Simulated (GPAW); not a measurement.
Entries from a set of simulations; values are calculated unless marked as measured.

```cif
data_vge2as4
_symmetry_space_group_name_H-M 'P 1'
_symmetry_Int_Tables_number 1
_cell_length_a 3.7176
_cell_length_b 3.7176
_cell_length_c 28.0961
_cell_angle_alpha 90.000
_cell_angle_beta 90.000
_cell_angle_gamma 120.000
_cell_volume 336.28
loop_
_atom_site_label
_atom_site_type_symbol
_atom_site_fract_x
_atom_site_fract_y
_atom_site_fract_z
_atom_site_occupancy
As1 As 0.00000 0.00000 0.32033 1
Ge2 Ge 0.33333 0.66667 0.36219 1
As3 As 0.33333 0.66667 0.45004 1
V4 V 0.00000 0.00000 0.50000 1
As5 As 0.33333 0.66667 0.54996 1
Ge6 Ge 0.33333 0.66667 0.63781 1
As7 As 0.00000 0.00000 0.67967 1
_calc_subject 'Screening of a field by VGe2As4 monolayer'
_calc_method 'GPAW, PAW setups; slab in vacuum (and 2 further levels or steps)'
_calc_program 'GPAW 26.7.0'
_calc_settings_of_one_run 'mode pw, cutoff 400 eV, PBE, k mesh (9, 9), fermi-dirac smearing, smearing width 0.05 eV, nbands 200, dipole on, probe 6.8 Å, vac 9 Å, collinear spin, starting moments 0 0 0 1 0 0 0 μB'
_calc_cost '10 runs, 3.3 h in all on 1 thread of Arm Neoverse V1, shared host (the runs of this entry)'
_calc_notes 'One magnetic start was tried; another order may lie lower. The layer’s cell and atoms come from the relaxation; spin-orbit coupling and temperature are left out.'
_calc_work_function_both_faces '4.98 eV'
_calc_dipole_along_the_normal '0.0015 e Å, near the numerical noise'
_calc_induced_dipole_per_field '0.816 e Å per V/Å'
_calc_out_of_plane_polarisability_per_area_alpha_eps_0_a '12.3 Å'
```

[Logs are printed without paths, hosts, clocks, repeated set-up lines and the standing remarks that a program may print on its own settings, such as how far it seeks lower states.]

[Hosts, paths, dates, database ids (printed as entryN), source tags and the programs' standing remarks are cut or masked in the printed files.]
